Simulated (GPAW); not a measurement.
**S K ELNES/XANES of LaS (Fm-3m) from DFT**

Aim: the near-edge shape at the S K edge of LaS (Fm-3m), and what the core hole does to it.

Method: X-ray absorption from dipole matrix elements to empty bands, plane-wave PAW LDA, without spin-orbit coupling, in GPAW 26.7.0.

## (1) The structure

The structure is cubic, space group Fm-3m (No. 225). Conventional cell: a = 5.854 Å, b = 5.854 Å, c = 5.854 Å, α = 90.00°, β = 90.00°, γ = 90.00°. La has 6 S at 2.93 Å nearest. S has 6 La at 2.93 Å nearest. Farther neighbours and most contacts between anions are not listed.

## (2) Ground state of the crystal

A plain self-consistent run shows whether there is a gap, which decides the set-up of the core-hole run.

The input, scf.py:

```python
import numpy as np
from ase import Atoms
from ase.parallel import parprint, paropen
from gpaw import GPAW, PW, FermiDirac, Mixer, MixerDif, setup_paths
from gpaw.test import gen
setup_paths.insert(0, '.')
gen('S', name='nch1s', xcname='LDA', corehole=(1, 0, 0), write_xml=True)
from gpaw.mpi import world
world.barrier()

atoms = Atoms('LaS',
    cell=[[0, 2.927, 2.927],
     [2.927, 0, 2.927],
     [2.927, 2.927, 0]],
    scaled_positions=[[0, 0, 0],
     [0.5, 0.5, 0.5]],
    pbc=True)
atoms.calc = calc = GPAW(legacy_gpaw=True, mode=PW(430), xc='LDA', setups={1: 'nch1s'},
    kpts={'size': (7, 7, 7), 'gamma': True}, occupations=FermiDirac(0.05),
    charge=0, mixer=Mixer(0.1, 5, 50), maxiter=150,
    convergence={'density': 0.0001}, txt='scf.txt')
energy = atoms.get_potential_energy() + calc.get_reference_energy()
ef = calc.get_fermi_level()
out = dict(energy=energy, fermi=ef, forces=atoms.get_forces().tolist())
parprint(f'all-electron energy {energy:.4f} eV, Fermi level {ef:.4f} eV')
ev = np.array([[calc.get_eigenvalues(k, s) for k in range(len(calc.get_ibz_k_points()))] for s in range(calc.get_number_of_spins())])
out['homo'], out['lumo'], out['counts'] = ev[ev < ef].max(), ev[ev > ef].min(), sorted(set((ev < ef).sum((0, 2)).tolist()))
out['filled'] = (ev[:, 0] < ef).sum(1).tolist()
import json
with paropen('out.json', 'w') as f:
    json.dump(out, f)
```

Run with:

```console
$ OMP_NUM_THREADS=1 mpirun -n 4 gpaw python scf.py
```

Numbers of over 12 decimals in the logs are rounded to 6 here.

Output:

```text
Input parameters:
  convergence: {density: 0.0001}
  kpts: {gamma: True,
         size: (7, 7, 7)}
  maxiter: 150
  mixer: {backend: pulay,
          beta: 0.1,
          method: separate,
          nmaxold: 5,
          weight: 50}
  mode: {ecut: 430.0,
         name: pw}
  occupations: {fixmagmom: False,
                name: fermi-dirac,
                width: 0.05}
  setups: {1: nch1s}

Initialize ...

[... PAW data sets ...]

Reference energy: -241763.206854  # eV

Spin-paired calculation

[... convergence settings ...]
Symmetries present (total): 48
  [... symmetry matrices ...]

343 k-points: 7 x 7 x 7 Monkhorst-Pack grid
20 k-points in the irreducible part of the Brillouin zone
       k-points in crystal coordinates                weights
   0:     0.00000000    0.00000000    0.00000000          1/343
   1:     0.14285714    0.14285714    0.00000000          6/343
   2:     0.14285714    0.14285714    0.14285714          8/343
   3:     0.28571429    0.14285714    0.14285714         12/343
   4:     0.28571429    0.28571429    0.00000000          6/343
   5:     0.28571429    0.28571429    0.14285714         24/343
   6:     0.28571429    0.28571429    0.28571429          8/343
   7:     0.42857143   -0.28571429   -0.28571429         12/343
   8:     0.42857143    0.28571429   -0.42857143         48/343
   9:     0.42857143    0.28571429   -0.28571429         24/343
          ...
  19:     0.42857143    0.42857143    0.42857143          8/343

Wave functions: Plane wave expansion
  Cutoff energy: 430.000 eV
  Number of coefficients (min, max): 965, 1024
  Pulay-stress correction: 0.000000 eV/Ang^3 (de/decut=0.000000)
  Using FFTW library
  Wavefunction extrapolation:
    Improved wavefunction reuse through dual PAW basis

Occupation numbers: Fermi-Dirac:
  width: 0.0500  # eV

Eigensolver
   Davidson(niter=2)

Densities:
  Coarse grid: 20*20*20 grid
  Fine grid: 40*40*40 grid
  Total Charge: 0.000000

Density mixing:
  Method: separate
  Backend: pulay
  Linear mixing parameter: 0.1
  old densities: 5
  Width of damping distribution: 1.1
  Damping of long wavelength oscillations: 50

[... Hamiltonian set-up ...]
Number of atoms: 2
Number of atomic orbitals: 24
Number of bands in calculation: 15
Number of valence electrons: 17
Bands to converge: occupied

... initialized

Initializing position-dependent things.

Density initialized from atomic densities
Creating initial wave functions:
  15 bands from LCAO basis set

                S

       La

Atomic positions and initial magnetic moments

Positions:
   0 La     0.000000    0.000000    0.000000    ( 0.0000,  0.0000,  0.0000)
   1 S      2.927000    2.927000    2.927000    ( 0.0000,  0.0000,  0.0000)

Unit cell:
           periodic     x           y           z      points  spacing
  1. axis:    yes    0.000000    2.927000    2.927000    20     0.1690
  2. axis:    yes    2.927000    0.000000    2.927000    20     0.1690
  3. axis:    yes    2.927000    2.927000    0.000000    20     0.1690

  Lengths:   4.139403   4.139403   4.139403
  Angles:   60.000000  60.000000  60.000000

Effective grid spacing dv^(1/3) = 0.1844

iter:   1   -14.640407
iter:   2   -14.637046   -0.88  -1.21
iter:   3   -14.570988   -0.38  -1.27
iter:   4   -14.589022   -0.91  -1.68
iter:   5   -14.652633   -1.16  -1.80
iter:   6   -14.603725   -1.10  -1.67
iter:   7   -14.609798   -1.63  -1.89
iter:   8   -14.577238   -1.68  -1.81
iter:   9   -14.578889   -2.37  -2.57
iter:  10   -14.579404c  -2.84  -2.49
iter:  11   -14.581298c  -2.98  -2.42
iter:  12   -14.576824c  -2.71  -2.30
iter:  13   -14.576991c  -3.13  -3.21
iter:  14   -14.577030c  -3.57  -3.48
iter:  15   -14.577053c  -3.94  -3.54
iter:  16   -14.577047c  -4.43  -3.44
iter:  17   -14.577053c  -4.71  -3.60
iter:  18   -14.577053c  -4.40  -3.55
iter:  19   -14.577059c  -4.81  -3.81
iter:  20   -14.577051c  -5.16  -3.62
iter:  21   -14.577057c  -4.92  -4.11c
iter:  22   -14.577053c  -5.44  -4.02c
iter:  23   -14.577054c  -5.79  -4.78c
iter:  24   -14.577055c  -5.88  -4.79c
iter:  25   -14.577054c  -6.15  -4.57c
iter:  26   -14.577054c  -6.42  -4.63c
iter:  27   -14.577054c  -6.67  -4.75c
iter:  28   -14.577053c  -6.77  -4.88c
iter:  29   -14.577053c  -7.33  -5.26c
iter:  30   -14.577053c  -7.62c -5.34c

Converged after 30 iterations.

Dipole moment: (-0.000000, -0.000000, 0.000000) |e|*Ang

Energy contributions relative to reference atoms: (reference = -241763.206854)

Kinetic:        +18.776017
Potential:      -16.231062
External:        +0.000000
XC:             -16.485934
Entropy (-ST):   -0.013174
Local:           -0.629487
SIC:             +0.000000
--------------------------
Free energy:    -14.583640
Extrapolated:   -14.577053

Showing only first 2 kpts
 Kpt  Band  Eigenvalues  Occupancy
  0     6      7.00220    2.00000
  0     7      7.00220    2.00000
  0     8     10.37400    0.30170
  0     9     10.37400    0.30170

  1     6      6.88582    2.00000
  1     7      6.88582    2.00000
  1     8      9.74463    1.99996
  1     9     11.02005    0.00000

Fermi level: 10.28761

No gap
No difference between direct/indirect transitions

Forces in eV/Ang:
  0 La    0.00000   -0.00000    0.00000
  1 S    -0.00000    0.00000    0.00000
Scalar-relativistic atomic LDA calculation for S (Sulfur, Z=16)
Core hole in 1s state (1s occupation: 2.0)
450 radial gridpoints.
|------------------------------------------------|
|------------------------------------------------|
[... the atom generator's iteration count ...]

Energy contributions:
-------------------------
Kinetic:     +398.923399
XC:           -24.210329
Potential:   -772.509196
-------------------------
Total:       -397.796126

state      eigenvalue         ekin         rmax
-----------------------------------------------
1s^2.0 :   -88.078630   121.519046        0.063
2s^2.0 :    -7.745453    18.438857        0.389
2p^6.0 :    -5.751715    17.606302        0.325
3s^2.0 :    -0.634959     2.788351        1.406
3p^4.0 :    -0.261139     1.948270        1.598
-----------------------------------------------
(units: Bohr and Hartree)

Generating PAW setup
Kinetic energy of the core from tauc = 386.637961197899
Cutoffs:
rc(s)=1.840
rc(p)=1.850
rc(d)=1.700
rc(vbar)=1.720
rc(comp)=1.430
rc(nct)=1.850

Kinetic energy of the core states: 385.553617
Charge: 0.0
Core electrons: 10.0
Valence electrons: 6.0
Pseudo-core charge: 0.059824
Shape function alpha=4.890
Pseudo-electron charge 6.430847
state    eigenvalue         norm
--------------------------------
3s(2) :    -0.634959     1.191395
*s    :     0.365041
3p(4) :    -0.261139     0.997058
*p    :     0.738861
*d    :     0.000000
--------------------------------

Diagonalizing with gridspacing h=0.050

state   all-electron     PAW
-------------------------------
3s:      -0.634959    -0.635587
3p:      -0.261139    -0.261554
*d:                    0.043150
*f:                    0.074695
-------------------------------
all-electron energy -241777.7839 eV, Fermi level 10.2876 eV
```

Elapsed: 8.6 s, on 4 MPI ranks of Intel Xeon Platinum 8559C (Emerald Rapids), shared host; peak memory 0.19 GiB; 33 s of CPU time.

The mesh shows no gap, so the system is treated as a metal and the core electron is put at the Fermi level (neutral cell).

## (3) Spectrum without a core hole, S atom 2

This cheap baseline ignores the attraction of the hole: it shows the absorber's empty states as they are in the ground state. The data set with a hole of occupation 0 only carries the core orbital.

The absorber has 6 La at 2.93 Å (octahedral, site symmetry m-3m).

The input, xas.py:

```python
import numpy as np
from ase import Atoms
from ase.parallel import parprint, paropen
from gpaw import GPAW, PW, FermiDirac, Mixer, MixerDif, setup_paths
from gpaw.test import gen
setup_paths.insert(0, '.')
gen('S', name='nch1s', xcname='LDA', corehole=(1, 0, 0), write_xml=True)
from gpaw.mpi import world
world.barrier()

atoms = Atoms('LaS',
    cell=[[0, 2.927, 2.927],
     [2.927, 0, 2.927],
     [2.927, 2.927, 0]],
    scaled_positions=[[0, 0, 0],
     [0.5, 0.5, 0.5]],
    pbc=True)
atoms.calc = calc = GPAW(legacy_gpaw=True, mode=PW(430), xc='LDA', setups={1: 'nch1s'},
    kpts={'size': (10, 10, 10), 'gamma': True}, occupations=FermiDirac(0.1),
    charge=0, mixer=Mixer(0.1, 5, 50), maxiter=150,
    convergence={'density': 0.0001}, txt='scf.txt')
energy = atoms.get_potential_energy() + calc.get_reference_energy()
ef = calc.get_fermi_level()
out = dict(energy=energy, fermi=ef, forces=atoms.get_forces().tolist())
parprint(f'all-electron energy {energy:.4f} eV, Fermi level {ef:.4f} eV')
ev = np.array([[calc.get_eigenvalues(k, s) for k in range(len(calc.get_ibz_k_points()))] for s in range(calc.get_number_of_spins())])
out['homo'], out['lumo'], out['counts'] = ev[ev < ef].max(), ev[ev > ef].min(), sorted(set((ev < ef).sum((0, 2)).tolist()))
out['filled'] = (ev[:, 0] < ef).sum(1).tolist()

from ase.units import Ha
from gpaw.xas import dipole_matrix_elements
nb = int(calc.get_number_of_electrons() / 2) + 38
top = nb
nscf = calc.fixed_density(kpts={'size': (6, 6, 6), 'gamma': True},
    convergence={'eigenstates': 1.0}, txt='nscf.txt')
nscf.diagonalize_full_hamiltonian(nbands=nb)
cell = atoms.cell.array
ops = [cell.T @ U.T @ np.linalg.inv(cell.T) for U in nscf.wfs.kd.symmetry.op_scc]
E = np.arange(-25, 34, 0.1)
fwhm = np.interp(E, [4, 25], [0.9, 3.5])
Y, X, zero, highest = 0, 0, 1e9, 1e9
for spin in range(nscf.get_number_of_spins()):
    wfs = nscf.wfs
    A = dipole_matrix_elements(wfs.setups[1])
    eps = np.zeros((wfs.kd.nibzkpts, nb))
    d = np.zeros((3, A.shape[1], wfs.kd.nibzkpts, nb), complex)
    for kpt in wfs.kpt_u:
        if kpt.s == spin and 1 in kpt.P_ani:
            eps[kpt.k] = kpt.eps_n * Ha
            d[:, :, kpt.k] = (kpt.weight * wfs.nspins / 2) ** 0.5 * np.inner(A, kpt.P_ani[1])
    world.sum(eps)
    world.sum(d)
    T = np.einsum('amkn,bmkn->abkn', d, d.conj()).real
    T = sum(np.einsum('ai,ijkn,bj->abkn', R, T, R) for R in ops) / len(ops)
    empty = eps > ef
    zero, highest = min(zero, eps[empty].min()), min(highest, eps[:, top - 1].min())
    lines = [(eps, T, empty)] if spin == 0 else lines + [(eps, T, empty)]
for eps, T, empty in lines:
    f = np.einsum('aakn->akn', T).reshape(3, -1)
    x = eps.ravel() - zero
    w = np.interp(x, E, fwhm) / 2.35482
    g = np.exp(-0.5 * ((E[:, None] - x) / w) ** 2) / (w * (2 * np.pi) ** 0.5)
    Y = Y + (f * empty.ravel()) @ g.T
    X = X + (f * ~empty.ravel()) @ g.T
out.update(E=E.round(2).tolist(), xas=Y.tolist(), xes=X.tolist(), zero=zero, valid=highest - zero, nk=len(eps), nb=nb)
for i in range(0, len(E), 10):
    parprint(f'{E[i]:7.2f}', *(f'{v:10.3e}' for v in Y[:, i]))
import json
with paropen('out.json', 'w') as f:
    json.dump(out, f)
```

Run with:

```console
$ OMP_NUM_THREADS=1 mpirun -n 4 gpaw python xas.py
```

Output:

```text
Input parameters:
  convergence: {density: 0.0001}
  kpts: {gamma: True,
         size: (10, 10, 10)}
  maxiter: 150
  mixer: {backend: pulay,
          beta: 0.1,
          method: separate,
          nmaxold: 5,
          weight: 50}
  mode: {ecut: 430.0,
         name: pw}
  occupations: {fixmagmom: False,
                name: fermi-dirac,
                width: 0.1}
  setups: {1: nch1s}

Initialize ...

[...]
*p    :     0.738861
*d    :     0.000000
--------------------------------

Diagonalizing with gridspacing h=0.050

state   all-electron     PAW
-------------------------------
3s:      -0.634959    -0.635587
3p:      -0.261139    -0.261554
*d:                    0.043150
*f:                    0.074695
-------------------------------
all-electron energy -241777.7944 eV, Fermi level 10.2008 eV
[...]
32.00  1.404e-06  1.404e-06  1.404e-06
  33.00  7.873e-07  7.873e-07  7.873e-07
[key lines of the parts left out:]
Converged after 28 iterations.
Dipole moment: (0.000000, -0.000000, 0.000000) |e|*Ang
Free energy:    -14.606774
Fermi level: 10.20083
```

Run time: 20 s. Hardware: 4 MPI ranks; peak memory 0.35 GiB; 77 s of CPU time.

The S K spectrum, S atom 2, no core hole (energy from the lowest empty level; intensity scaled to a mean of 1 over the first 20 eV):

| E (eV) | intensity |
| --- | --- |
| -2.0 | 0.00 |
| -1.4 | 0.00 |
| -0.8 | 0.01 |
| -0.2 | 0.17 |
| 0.4 | 0.45 |
| 1.0 | 0.38 |
| 1.6 | 0.50 |
| 2.2 | 1.21 |
| 2.8 | 2.06 |
| 3.4 | 2.00 |
| 4.0 | 1.48 |
| 4.6 | 1.21 |
| 5.2 | 1.03 |
| 5.8 | 1.10 |
| 6.4 | 1.67 |
| 7.0 | 1.99 |
| 7.6 | 1.63 |
| 8.2 | 1.28 |
| 8.8 | 1.04 |
| 9.4 | 0.88 |
| 10.0 | 0.77 |
| 10.6 | 0.67 |
| 11.2 | 0.66 |
| 11.8 | 0.77 |
| 12.4 | 0.88 |
| 13.0 | 0.87 |
| 13.6 | 0.76 |
| 14.2 | 0.70 |
| 14.8 | 0.78 |
| 15.4 | 0.87 |
| 16.0 | 0.87 |
| 16.6 | 0.81 |
| 17.2 | 0.75 |
| 17.8 | 0.73 |
| 18.4 | 0.74 |
| 19.0 | 0.76 |
| 19.6 | 0.78 |
| 20.2 | 0.79 |
| 20.8 | 0.79 |
| 21.4 | 0.80 |
| 22.0 | 0.85 |
| 22.6 | 0.93 |
| 23.2 | 1.05 |
| 23.8 | 1.18 |
| 24.4 | 1.29 |
| 25.0 | 1.37 |
| 25.6 | 1.37 |
| 26.2 | 1.31 |
| 26.8 | 1.21 |
| 27.4 | 1.10 |
| 28.0 | 1.00 |
| 28.6 | 0.92 |

Main maxima below 24 eV (height): 0.5 eV (0.46), 3.1 eV (2.17), 6.9 eV (1.99), 12.6 eV (0.89) and 15.7 eV (0.89). A K edge sees empty p states on the absorber.

The same matrix elements for filled bands give the S K emission of S atom 2 (ground-state approximation; energy from the lowest empty level, largest value 1):

| E (eV) | emission |
| --- | --- |
| -24.00 | 0.00 |
| -23.25 | 0.00 |
| -22.50 | 0.00 |
| -21.75 | 0.00 |
| -21.00 | 0.00 |
| -20.25 | 0.00 |
| -19.50 | 0.00 |
| -18.75 | 0.00 |
| -18.00 | 0.00 |
| -17.25 | 0.01 |
| -16.50 | 0.01 |
| -15.75 | 0.00 |
| -15.00 | 0.00 |
| -14.25 | 0.00 |
| -13.50 | 0.00 |
| -12.75 | 0.00 |
| -12.00 | 0.00 |
| -11.25 | 0.00 |
| -10.50 | 0.00 |
| -9.75 | 0.00 |
| -9.00 | 0.00 |
| -8.25 | 0.00 |
| -7.50 | 0.00 |
| -6.75 | 0.00 |
| -6.00 | 0.06 |
| -5.25 | 0.42 |
| -4.50 | 0.88 |
| -3.75 | 0.82 |
| -3.00 | 0.12 |
| -2.25 | 0.00 |
| -1.50 | 0.01 |
| -0.75 | 0.02 |
| 0.00 | 0.01 |
| 0.75 | 0.00 |
| 1.50 | 0.00 |
| 2.25 | 0.00 |
| 3.00 | 0.00 |

Emission maxima: -4.2 eV (1.00).

## (4) Reference energy of the supercell

The photon energy needs a difference of total energies, so the cell and mesh of the coming hole run are first run without a hole.

scf.py, as its differences from that of step 2:

```diff
@@ -10,11 +10,21 @@
 
-atoms = Atoms('LaS',
-    cell=[[0, 2.927, 2.927],
-     [2.927, 0, 2.927],
-     [2.927, 2.927, 0]],
+atoms = Atoms('La6S6',
+    cell=[[5.854, -2.927, 2.927],
+     [2.927, 2.927, 5.854],
+     [-2.927, -5.854, 2.927]],
     scaled_positions=[[0, 0, 0],
-     [0.5, 0.5, 0.5]],
+     [0.33333333, 0.33333333, 0],
+     [0.16666667, 0.16666667, 0.5],
+     [0.66666667, 0.66666667, 0],
+     [0.5, 0.5, 0.5],
+     [0.83333333, 0.83333333, 0.5],
+     [0.08333333, 0.58333333, 0.75],
+     [0.41666667, 0.91666667, 0.75],
+     [0.25, 0.75, 0.25],
+     [0.75, 0.25, 0.75],
+     [0.58333333, 0.08333333, 0.25],
+     [0.91666667, 0.41666667, 0.25]],
     pbc=True)
-atoms.calc = calc = GPAW(legacy_gpaw=True, mode=PW(430), xc='LDA', setups={1: 'nch1s'},
-    kpts={'size': (7, 7, 7), 'gamma': True}, occupations=FermiDirac(0.05),
+atoms.calc = calc = GPAW(legacy_gpaw=True, mode=PW(430), xc='LDA', setups={6: 'nch1s'},
+    kpts={'size': (3, 3, 3), 'gamma': True}, occupations=FermiDirac(0.1),
     charge=0, mixer=Mixer(0.1, 5, 50), maxiter=150,
```

Run with:

```console
$ OMP_NUM_THREADS=1 mpirun -n 4 gpaw python scf.py
```

Output:

```text
Input parameters:
  convergence: {density: 0.0001}
  kpts: {gamma: True,
         size: (3, 3, 3)}
  maxiter: 150
  mixer: {backend: pulay,
          beta: 0.1,
          method: separate,
          nmaxold: 5,
          weight: 50}
  mode: {ecut: 430.0,
         name: pw}
  occupations: {fixmagmom: False,
                name: fermi-dirac,
                width: 0.1}
  setups: {6: nch1s}

Initialize ...

[...]
3s(2) :    -0.634959     1.191395
*s    :     0.365041
3p(4) :    -0.261139     0.997058
*p    :     0.738861
*d    :     0.000000
--------------------------------

Diagonalizing with gridspacing h=0.050

state   all-electron     PAW
-------------------------------
3s:      -0.634959    -0.635587
3p:      -0.261139    -0.261554
*d:                    0.043150
*f:                    0.074695
-------------------------------
all-electron energy -1450666.7904 eV, Fermi level 10.1517 eV
[key lines of the parts left out:]
Converged after 41 iterations.
Dipole moment: (0.000000, 0.000000, -0.000000) |e|*Ang
Free energy:    -87.646858
Fermi level: 10.15168
```

Elapsed: 2.3 min, on 4 MPI ranks; peak memory 0.37 GiB.

Reference energy: -1450666.790 eV with the cores included.

(Part 1 of 3 ends here.)

[Banner, clock and machine lines of the logs are left out without a mark of their own.]

[Logs are printed without paths, hosts, clocks, repeated set-up lines and the standing remarks that a program may print on its own settings, such as how far it seeks lower states.]

[Hosts, paths, dates, database ids (printed as entryN), source tags and the programs' standing remarks are cut or masked in the printed files.]

[Lists of maxima count a maximum above −3 eV only where it reaches 4 % of the highest in the window and stands out from its surroundings by 2 % of it (1.5 % where it reaches 55 %); shoulders and weaker maxima are passed over, and of the rest the first, up to two pre-edge ones and the few strongest are named.]
